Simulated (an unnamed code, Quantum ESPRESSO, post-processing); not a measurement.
# Re(0001), 4 layers, one monolayer of Se on hcp sites: vacuum level and surface dipole, part 5 of 6

Aim: the work function of each face of Re(0001), 4 layers, one monolayer of Se on hcp sites, and how it moves with functional, pseudopotentials and boundary condition.

Quantum ESPRESSO 7.5; plane-wave DFT, PBE, GBRV ultrasoft pseudopotentials; geometry and cross-check by the unnamed code with PAW datasets.

So far. Step 8 (Ground state: RPBE, GBRV ultrasoft): The upper face goes from 3.423 eV (PBE, GBRV) to 3.289 eV, a change of -0.133 eV. Step 9 (SCF with pw.x: LDA, PseudoDojo norm-conserving): The upper face goes from 3.423 eV (PBE, GBRV) to 3.754 eV, a change of +0.332 eV.

### 10. SCF with pw.x: LDA, GBRV ultrasoft

Level of this step: plane-wave DFT, LDA, GBRV ultrasoft pseudopotentials (Quantum ESPRESSO 7.5).

gbrv-lda.in reads:

```
&control
  prefix = 'gbrv-lda'
  outdir = './out'
  pseudo_dir = './pseudo'
  calculation = 'scf'
  tprnfor = .true.
/
&system
  ibrav = 0
  nat = 5
  ntyp = 2
  ecutwfc = 40
  ecutrho = 200
  occupations = 'smearing'
  smearing = 'mv'
  degauss = 0.02
  assume_isolated = 'esm'
  esm_bc = 'bc1'
/
&electrons
  conv_thr = 1e-07
  mixing_beta = 0.4
  electron_maxstep = 120
  mixing_mode = 'local-TF'
/
ATOMIC_SPECIES
  Re  186.2070  re_lda_v1.2.uspp.F.UPF
  Se  78.9710  se_lda_v1.uspp.F.UPF
CELL_PARAMETERS angstrom
  2.75999999997399 0.00000000000000 0.00000000000000
  1.37999999998699 2.39023011442253 0.00000000000000
  0.00000000000000 0.00000000000000 25.68610000000000
ATOMIC_POSITIONS crystal
  Re  0.666666666667 0.666666666667 -0.168822667033
  Re  -0.000000000000 -0.000000000000 -0.082055894333
  Re  0.666666666667 0.666666666667 0.006596773583
  Re  -0.000000000000 -0.000000000000 0.092526215807
  Se  0.666666666667 0.666666666667 0.168822667033
K_POINTS automatic
  12 12 1 0 0 0
```

Run with:

```console
$ OMP_NUM_THREADS=1 mpirun -n 4 pw.x -nk 4 -in gbrv-lda.in > gbrv-lda.out
```

The log of the run:

```text
[banner, memory and clock lines left out]
Program PWSCF v.7.5 starts
[citation notice left out]

[...]
Message from routine setup:
[...]
bravais-lattice index     =            0
     lattice parameter (alat)  =       5.2156  a.u.
     unit-cell volume          =    1143.5195 (a.u.)^3
     number of atoms/cell      =            5
     number of atomic types    =            2
     number of electrons       =        66.00
     number of Kohn-Sham states=           40
     kinetic-energy cutoff     =      40.0000  Ry
     charge density cutoff     =     200.0000  Ry
     scf convergence threshold =      1.0E-07
     mixing beta               =       0.4000
     number of iterations used =            8  local-TF  mixing
     Exchange-correlation= SLA  PZ   NOGX NOGC
                           (   1   1   0   0   0   0   0)

     Effective Screening Medium Method
     Boundary Conditions: Vacuum-Slab-Vacuum
     total charge in unit cell        =   0.0000
     grid points for fit at edges     =        4

[...]
PseudoPot. # 1 for Re read from file:
     ./pseudo/re_lda_v1.2.uspp.F.UPF
     Pseudo is Ultrasoft + core correction, Zval = 15.0
     Generated by new atomic code, or converted to UPF format
     Using radial grid of  981 points,  8 beta functions with:
                l(1) =   0
                l(2) =   0
                l(3) =   1
                l(4) =   1
                l(5) =   2
                l(6) =   2
                l(7) =   3
                l(8) =   3
     Q(r) pseudized with  8 coefficients,  rinner =    1.150   1.150   1.150
                                                       1.150   1.150   1.150
                                                       1.150

     PseudoPot. # 2 for Se read from file:
     ./pseudo/se_lda_v1.uspp.F.UPF
     Pseudo is Ultrasoft + core correction, Zval =  6.0
     Generated by new atomic code, or converted to UPF format
     Using radial grid of  877 points,  6 beta functions with:
                l(1) =   0
                l(2) =   0
                l(3) =   1
                l(4) =   1
                l(5) =   2
                l(6) =   2
     Q(r) pseudized with  8 coefficients,  rinner =    1.300   1.300   1.300
                                                       1.300   1.300

     atomic species   valence    mass     pseudopotential
     Re               15.00   186.20700     Re( 1.00)
     Se                6.00    78.97100     Se( 1.00)

      6 Sym. Ops. (no inversion) found

[...]
number of k points=    19  Marzari-Vanderbilt smearing, width (Ry)=  0.0200
[...]
Dense  grid:    54729 G-vectors     FFT dimensions: (  24,  24, 225)

     Smooth grid:    39195 G-vectors     FFT dimensions: (  24,  24, 200)

     Initial potential from superposition of free atoms

     starting charge      63.9998, renormalised to      66.0000

     negative rho (up, down):  5.298E-01 0.000E+00
     Starting wfcs are   56 randomized atomic wfcs

     Self-consistent Calculation

     iteration #  1     ecut=    40.00 Ry     beta= 0.40
     Davidson diagonalization with overlap
     c_bands:  2 eigenvalues not converged
     c_bands:  2 eigenvalues not converged
     c_bands:  1 eigenvalues not converged
     c_bands:  1 eigenvalues not converged
     c_bands:  1 eigenvalues not converged
     ethr =  1.00E-02,  avg # of iterations = 10.8

     negative rho (up, down):  5.499E-01 0.000E+00

     total energy              =    -805.62938138 Ry
     estimated scf accuracy    <     454.92773821 Ry

     iteration #  2     ecut=    40.00 Ry     beta= 0.40
[...]
negative rho (up, down):  5.854E-01 0.000E+00

[...]
total energy              =    -801.28712576 Ry
     estimated scf accuracy    <     146.46679832 Ry

     iteration #  3     ecut=    40.00 Ry     beta= 0.40
[...]
negative rho (up, down):  5.890E-01 0.000E+00

[...]
total energy              =    -800.78165165 Ry
     estimated scf accuracy    <      34.41978322 Ry

     iteration #  4     ecut=    40.00 Ry     beta= 0.40
[...]
c_bands:  1 eigenvalues not converged
     c_bands:  4 eigenvalues not converged
     c_bands:  2 eigenvalues not converged
[...]
negative rho (up, down):  5.433E-01 0.000E+00

[...]
total energy              =    -804.43339971 Ry
     estimated scf accuracy    <     123.75430236 Ry

     iteration #  5     ecut=    40.00 Ry     beta= 0.40
[...]
negative rho (up, down):  5.438E-01 0.000E+00

[...]
total energy              =    -806.17834289 Ry
     estimated scf accuracy    <       5.85322578 Ry

     iteration #  6     ecut=    40.00 Ry     beta= 0.40
[...]
negative rho (up, down):  5.443E-01 0.000E+00

[...]
total energy              =    -805.15577948 Ry
     estimated scf accuracy    <       6.34105521 Ry

[...]
iteration # 34     ecut=    40.00 Ry     beta= 0.40
[...]
negative rho (up, down):  5.370E-01 0.000E+00

[...]
total energy              =    -805.96458378 Ry
     estimated scf accuracy    <       0.00000286 Ry

     iteration # 35     ecut=    40.00 Ry     beta= 0.40
[...]
negative rho (up, down):  5.370E-01 0.000E+00

[...]
total energy              =    -805.96448612 Ry
     estimated scf accuracy    <       0.00000034 Ry

     iteration # 36     ecut=    40.00 Ry     beta= 0.40
[...]
negative rho (up, down):  5.370E-01 0.000E+00

[...]
total energy              =    -805.96440353 Ry
     estimated scf accuracy    <       0.00000022 Ry

     iteration # 37     ecut=    40.00 Ry     beta= 0.40
[...]
negative rho (up, down):  5.370E-01 0.000E+00

[...]
End of self-consistent calculation

          k = 0.0000 0.0000 0.0000 (  4813 PWs)   bands (ev):

   -84.8477 -84.5780 -84.5262 -84.4679 -47.0819 -46.7356 -46.3287 -46.2156
   -46.2156 -45.9477 -45.9229 -45.9229 -45.8456 -45.8456 -45.7455 -45.7455
   -22.3720 -14.1704 -13.2279 -11.9442 -11.1730  -9.5788  -6.9403  -6.8220
    -6.8220  -6.6058  -6.3481  -6.3481  -6.1776  -6.0260  -6.0260  -5.5850
    -5.5850  -4.4081  -4.4081  -4.3947  -3.2892  -3.2892  -2.1201  -2.1187

          k = 0.0000 0.0962 0.0000 (  4881 PWs)   bands (ev):

   -84.8424 -84.5727 -84.5208 -84.4641 -47.0636 -46.7237 -46.3536 -46.2615
   -46.2316 -45.9907 -45.9572 -45.9392 -45.8904 -45.8602 -45.8014 -45.7578
   -22.2103 -13.8960 -12.9689 -11.6843 -10.8886  -9.4816  -7.2630  -7.0850
    -6.7717  -6.5965  -6.5916  -6.2221  -6.2140  -6.1405  -5.8033  -5.6431
    -5.3828  -4.8980  -4.5813  -4.5745  -3.4104  -3.3377  -2.1687  -1.9971

[...]
the Fermi energy is    -4.5964 ev

!    total energy              =    -805.96438893 Ry
     estimated scf accuracy    <       0.00000009 Ry
     smearing contrib. (-TS)   =       0.00142157 Ry
     internal energy E=F+TS    =    -805.96581049 Ry

     The total energy is F=E-TS. E is the sum of the following terms:
     one-electron contribution =   14450.36843711 Ry
     hartree contribution      =   -7247.23668163 Ry
     xc contribution           =    -238.99198335 Ry
     ewald contribution        =   -7770.10558263 Ry

     convergence has been achieved in  37 iterations

     negative rho (up, down):  5.370E-01 0.000E+00

     Forces acting on atoms (cartesian axes, Ry/au):

     atom    1 type  1   force =     0.00000000    0.00000000    0.05931631
     atom    2 type  1   force =     0.00000000    0.00000000   -0.03648832
     atom    3 type  1   force =     0.00000000    0.00000000    0.00229706
     atom    4 type  1   force =     0.00000000    0.00000000   -0.00216326
     atom    5 type  2   force =    -0.00000000   -0.00000000   -0.02373305

     Total force =     0.073641     Total SCF correction =     0.002291

[...]
```

Read from the output:

```
free energy                                                    : -10965.7041 eV
Fermi energy                                                   : -4.596 eV
vacuum line at the lower end of the cell, over the Fermi level : 5.460 eV
vacuum line at the upper end of the cell, over the Fermi level : 3.732 eV
```

The potential energy, planar mean oscillates, so the rows of the table below give means over windows of 2.17 Å about each position, cut where the curve ends. Its maxima inside the range that stand out by 2 % of the span (Å: eV): -3.2: -1.81, -0.9: -1.52, 1.3: -2.27, 3.4: -5.08. Its minima: -4.2: -14.1, -2.3: -14.4, 0.3: -14.4, 2.6: -15.0, 4.3: -26.7.

Electrostatic potential energy of an electron; zero at the Fermi level. Table of potential energy, planar mean by z; means over each step:

```tsv
z (Å)	potential energy, planar mean (eV)
-11.70	5.46
-9.53	5.46
-7.36	5.36
-5.19	-4.71
-3.02	-9.35
-0.85	-9.01
1.32	-9.76
3.49	-14.6
5.66	-1.47
7.83	3.72
10.00	3.73
12.16	3.73
```

The upper face goes from 3.423 eV (PBE, GBRV) to 3.732 eV, a change of +0.310 eV.

### 11. Self-consistent run: no dipole correction

What happens without any correction? The same slab is run as a plain periodic cell.

Level of this step: plane-wave DFT, PBE, GBRV ultrasoft pseudopotentials (Quantum ESPRESSO 7.5).

nodip.in reads:

```
&control
  prefix = 'nodip'
  outdir = './out'
  pseudo_dir = './pseudo'
  calculation = 'scf'
  tprnfor = .true.
/
&system
  ibrav = 0
  nat = 5
  ntyp = 2
  ecutwfc = 40
  ecutrho = 200
  occupations = 'smearing'
  smearing = 'mv'
  degauss = 0.02
/
&electrons
  conv_thr = 1e-07
  mixing_beta = 0.4
  electron_maxstep = 120
  mixing_mode = 'local-TF'
/
ATOMIC_SPECIES
  Re  186.2070  re_pbe_v1.2.uspp.F.UPF
  Se  78.9710  se_pbe_v1.uspp.F.UPF
CELL_PARAMETERS angstrom
  2.75999999997399 0.00000000000000 0.00000000000000
  1.37999999998699 2.39023011442253 0.00000000000000
  0.00000000000000 0.00000000000000 25.68610000000000
ATOMIC_POSITIONS crystal
  Re  0.666666666667 0.666666666667 0.323131966300
  Re  -0.000000000000 -0.000000000000 0.409898739000
  Re  0.666666666667 0.666666666667 0.498551406916
  Re  -0.000000000000 -0.000000000000 0.584480849141
  Se  0.666666666667 0.666666666667 0.660777300366
K_POINTS automatic
  12 12 1 0 0 0
```

Run with:

```console
$ OMP_NUM_THREADS=1 mpirun -n 4 pw.x -nk 4 -in nodip.in > nodip.out
```

The log of the run:

```text
[banner, memory and clock lines left out]
Program PWSCF v.7.5 starts
[citation notice left out]

[...]
Message from routine setup:
[...]
bravais-lattice index     =            0
     lattice parameter (alat)  =       5.2156  a.u.
     unit-cell volume          =    1143.5195 (a.u.)^3
     number of atoms/cell      =            5
     number of atomic types    =            2
     number of electrons       =        66.00
     number of Kohn-Sham states=           40
     kinetic-energy cutoff     =      40.0000  Ry
     charge density cutoff     =     200.0000  Ry
     scf convergence threshold =      1.0E-07
     mixing beta               =       0.4000
     number of iterations used =            8  local-TF  mixing
     Exchange-correlation= SLA  PW   PBE  PBE
                           (   1   4   3   4   0   0   0)

[...]
PseudoPot. # 1 for Re read from file:
     ./pseudo/re_pbe_v1.2.uspp.F.UPF
     Pseudo is Ultrasoft + core correction, Zval = 15.0
     Generated by new atomic code, or converted to UPF format
     Using radial grid of  981 points,  8 beta functions with:
                l(1) =   0
                l(2) =   0
                l(3) =   1
                l(4) =   1
                l(5) =   2
                l(6) =   2
                l(7) =   3
                l(8) =   3
     Q(r) pseudized with  8 coefficients,  rinner =    1.150   1.150   1.150
                                                       1.150   1.150   1.150
                                                       1.150

     PseudoPot. # 2 for Se read from file:
     ./pseudo/se_pbe_v1.uspp.F.UPF
     Pseudo is Ultrasoft + core correction, Zval =  6.0
     Generated by new atomic code, or converted to UPF format
     Using radial grid of  877 points,  6 beta functions with:
                l(1) =   0
                l(2) =   0
                l(3) =   1
                l(4) =   1
                l(5) =   2
                l(6) =   2
     Q(r) pseudized with  8 coefficients,  rinner =    1.300   1.300   1.300
                                                       1.300   1.300

     atomic species   valence    mass     pseudopotential
     Re               15.00   186.20700     Re( 1.00)
     Se                6.00    78.97100     Se( 1.00)

      6 Sym. Ops. (no inversion) found

[...]
number of k points=    19  Marzari-Vanderbilt smearing, width (Ry)=  0.0200
[...]
Dense  grid:    54729 G-vectors     FFT dimensions: (  24,  24, 225)

     Smooth grid:    39195 G-vectors     FFT dimensions: (  24,  24, 200)

     Initial potential from superposition of free atoms

     starting charge      63.9998, renormalised to      66.0000

     negative rho (up, down):  5.191E-01 0.000E+00
     Starting wfcs are   56 randomized atomic wfcs

     Self-consistent Calculation

     iteration #  1     ecut=    40.00 Ry     beta= 0.40
     Davidson diagonalization with overlap
     ethr =  1.00E-02,  avg # of iterations =  2.0

     negative rho (up, down):  5.128E-01 0.000E+00

     total energy              =    -806.15405843 Ry
     estimated scf accuracy    <     271.67853359 Ry

     iteration #  2     ecut=    40.00 Ry     beta= 0.40
[...]
negative rho (up, down):  5.347E-01 0.000E+00

[...]
total energy              =    -805.55108286 Ry
     estimated scf accuracy    <      58.47264203 Ry

     iteration #  3     ecut=    40.00 Ry     beta= 0.40
[...]
negative rho (up, down):  5.601E-01 0.000E+00

[...]
total energy              =    -805.69499857 Ry
     estimated scf accuracy    <       5.92860217 Ry

     iteration #  4     ecut=    40.00 Ry     beta= 0.40
[...]
negative rho (up, down):  5.607E-01 0.000E+00

[...]
total energy              =    -806.07164247 Ry
     estimated scf accuracy    <       0.44566549 Ry

     iteration #  5     ecut=    40.00 Ry     beta= 0.40
[...]
negative rho (up, down):  5.584E-01 0.000E+00

[...]
total energy              =    -806.17101119 Ry
     estimated scf accuracy    <       2.18338285 Ry

     iteration #  6     ecut=    40.00 Ry     beta= 0.40
[...]
negative rho (up, down):  5.548E-01 0.000E+00

[...]
total energy              =    -806.10761406 Ry
     estimated scf accuracy    <       1.06006703 Ry

[...]
iteration # 23     ecut=    40.00 Ry     beta= 0.40
[...]
negative rho (up, down):  5.286E-01 0.000E+00

[...]
total energy              =    -806.09646540 Ry
     estimated scf accuracy    <       0.00000083 Ry

     iteration # 24     ecut=    40.00 Ry     beta= 0.40
[...]
negative rho (up, down):  5.286E-01 0.000E+00

[...]
total energy              =    -806.09646546 Ry
     estimated scf accuracy    <       0.00000024 Ry

     iteration # 25     ecut=    40.00 Ry     beta= 0.40
[...]
negative rho (up, down):  5.285E-01 0.000E+00

[...]
total energy              =    -806.09646551 Ry
     estimated scf accuracy    <       0.00000012 Ry

     iteration # 26     ecut=    40.00 Ry     beta= 0.40
[...]
negative rho (up, down):  5.285E-01 0.000E+00

[...]
End of self-consistent calculation

          k = 0.0000 0.0000 0.0000 (  4813 PWs)   bands (ev):

   -72.9235 -72.6547 -72.5940 -72.5358 -35.1842 -34.8359 -34.4339 -34.3231
   -34.3231 -34.0509 -34.0281 -34.0281 -33.9465 -33.9465 -33.8425 -33.8425
   -10.4419  -2.2614  -1.3159  -0.0297   0.7553   2.3456   4.9906   5.1238
     5.1238   5.3344   5.6054   5.6054   5.7317   5.9306   5.9306   6.3717
     6.3717   7.4771   7.5484   7.5484   8.6713   8.6713   9.8372   9.8373

          k = 0.0000 0.0962 0.0000 (  4881 PWs)   bands (ev):

   -72.9183 -72.6494 -72.5886 -72.5320 -35.1660 -34.8240 -34.4592 -34.3683
   -34.3391 -34.0958 -34.0593 -34.0441 -33.9920 -33.9611 -33.8982 -33.8548
   -10.2796  -1.9877  -1.0578   0.2289   1.0386   2.4419   4.6714   4.8480
     5.1686   5.3436   5.3493   5.7183   5.7364   5.8123   6.1532   6.3022
     6.5729   7.0149   7.3630   7.3743   8.5494   8.6181   9.7887   9.9560

[...]
the Fermi energy is     7.3491 ev

!    total energy              =    -806.09646553 Ry
     estimated scf accuracy    <          7.4E-09 Ry
     smearing contrib. (-TS)   =       0.00141677 Ry
     internal energy E=F+TS    =    -806.09788230 Ry

     The total energy is F=E-TS. E is the sum of the following terms:
     one-electron contribution =   -7151.18345517 Ry
     hartree contribution      =    3582.07920734 Ry
     xc contribution           =    -240.18009055 Ry
     ewald contribution        =    3003.18645608 Ry

     convergence has been achieved in  26 iterations

     negative rho (up, down):  5.285E-01 0.000E+00

     Forces acting on atoms (cartesian axes, Ry/au):

     atom    1 type  1   force =     0.00000000    0.00000000    0.03359743
     atom    2 type  1   force =     0.00000000    0.00000000   -0.03493049
     atom    3 type  1   force =     0.00000000    0.00000000    0.00056525
     atom    4 type  1   force =     0.00000000    0.00000000    0.00038915
     atom    5 type  2   force =     0.00000000    0.00000000    0.00037866

     Total force =     0.048472     Total SCF correction =     0.000495

[...]
```

### 12. Potential by pp.x

nodip.pot.in reads:

```
&inputpp
  prefix = 'nodip'
  outdir = './out'
  filplot = 'nodip.pot.dat'
  plot_num = 11
/
```

Run with:

```console
$ OMP_NUM_THREADS=1 mpirun -n 4 pp.x -in nodip.pot.in > nodip.pot.out
```

The potential energy, planar mean oscillates, so the rows of the table below give means over windows of 2.28 Å about each position, cut where the curve ends. Its maxima inside the range that stand out by 2 % of the span (Å: eV): 9.4: -2.21, 11.6: -1.78, 13.9: -2.63, 16.1: -5.50. Its minima: 8.4: -14.4, 10.4: -14.7, 12.9: -14.7, 15.2: -15.2, 17.0: -26.3.

Electrostatic potential energy of an electron; zero at the Fermi level. Table of potential energy, planar mean by z; means over each step:

z (Å), potential energy, planar mean (eV) and a bar from the least value:
```
     1.14        4.5 ##############################
     3.42        4.8 ##############################
     5.70        4.7 ##############################
     7.98       -8.5 #######
    10.26       -9.7 ####
    12.54       -9.6 #####
    14.82      -10.4 ###
    17.10      -12.2 
    19.38        3.3 ###########################
    21.66        3.8 ############################
    23.94        4.1 #############################
```

The vacuum now slopes by 125 meV/Å: the images' field stands in it, and it also polarises the slab.

### 13. All levels side by side

All levels:

```tsv
level	upper face (eV)	lower face (eV)	dipole (e Å)	CPU time (s)
QE PBE GBRV, sawtooth	3.422	5.144	0.06279	-
QE PBE GBRV, ESM bc1	3.423	5.145	-	-
QE RPBE GBRV ultrasoft, ESM bc1	3.289	5.016	-	-
QE LDA PseudoDojo norm-conserving, ESM bc1	3.754	5.453	-	-
QE LDA GBRV ultrasoft, ESM bc1	3.732	5.46	-	-
QE PBE GBRV, periodic uncorrected (sloping vacuum, so no single level)	3.978	4.667	-	-
unnamed-code PBE PAW, sawtooth (time of the whole relaxation)	3.435	5.099	0.06065	80.5
```

The times are CPU seconds on a shared host.

(Part 5 of 6 ends here.)

[Logs are printed without paths, hosts, clocks, repeated set-up lines and the standing remarks that a program may print on its own settings, such as how far it seeks lower states.]

[Hosts, paths, dates, database ids (printed as entryN), source tags and the programs' standing remarks are cut or masked in the printed files.]

[Maps of the electrostatic potential energy from the unnamed code leave out the sawtooth potential of an applied field or a dipole correction, so their vacuum need not be flat; planar profiles and work functions include it.]
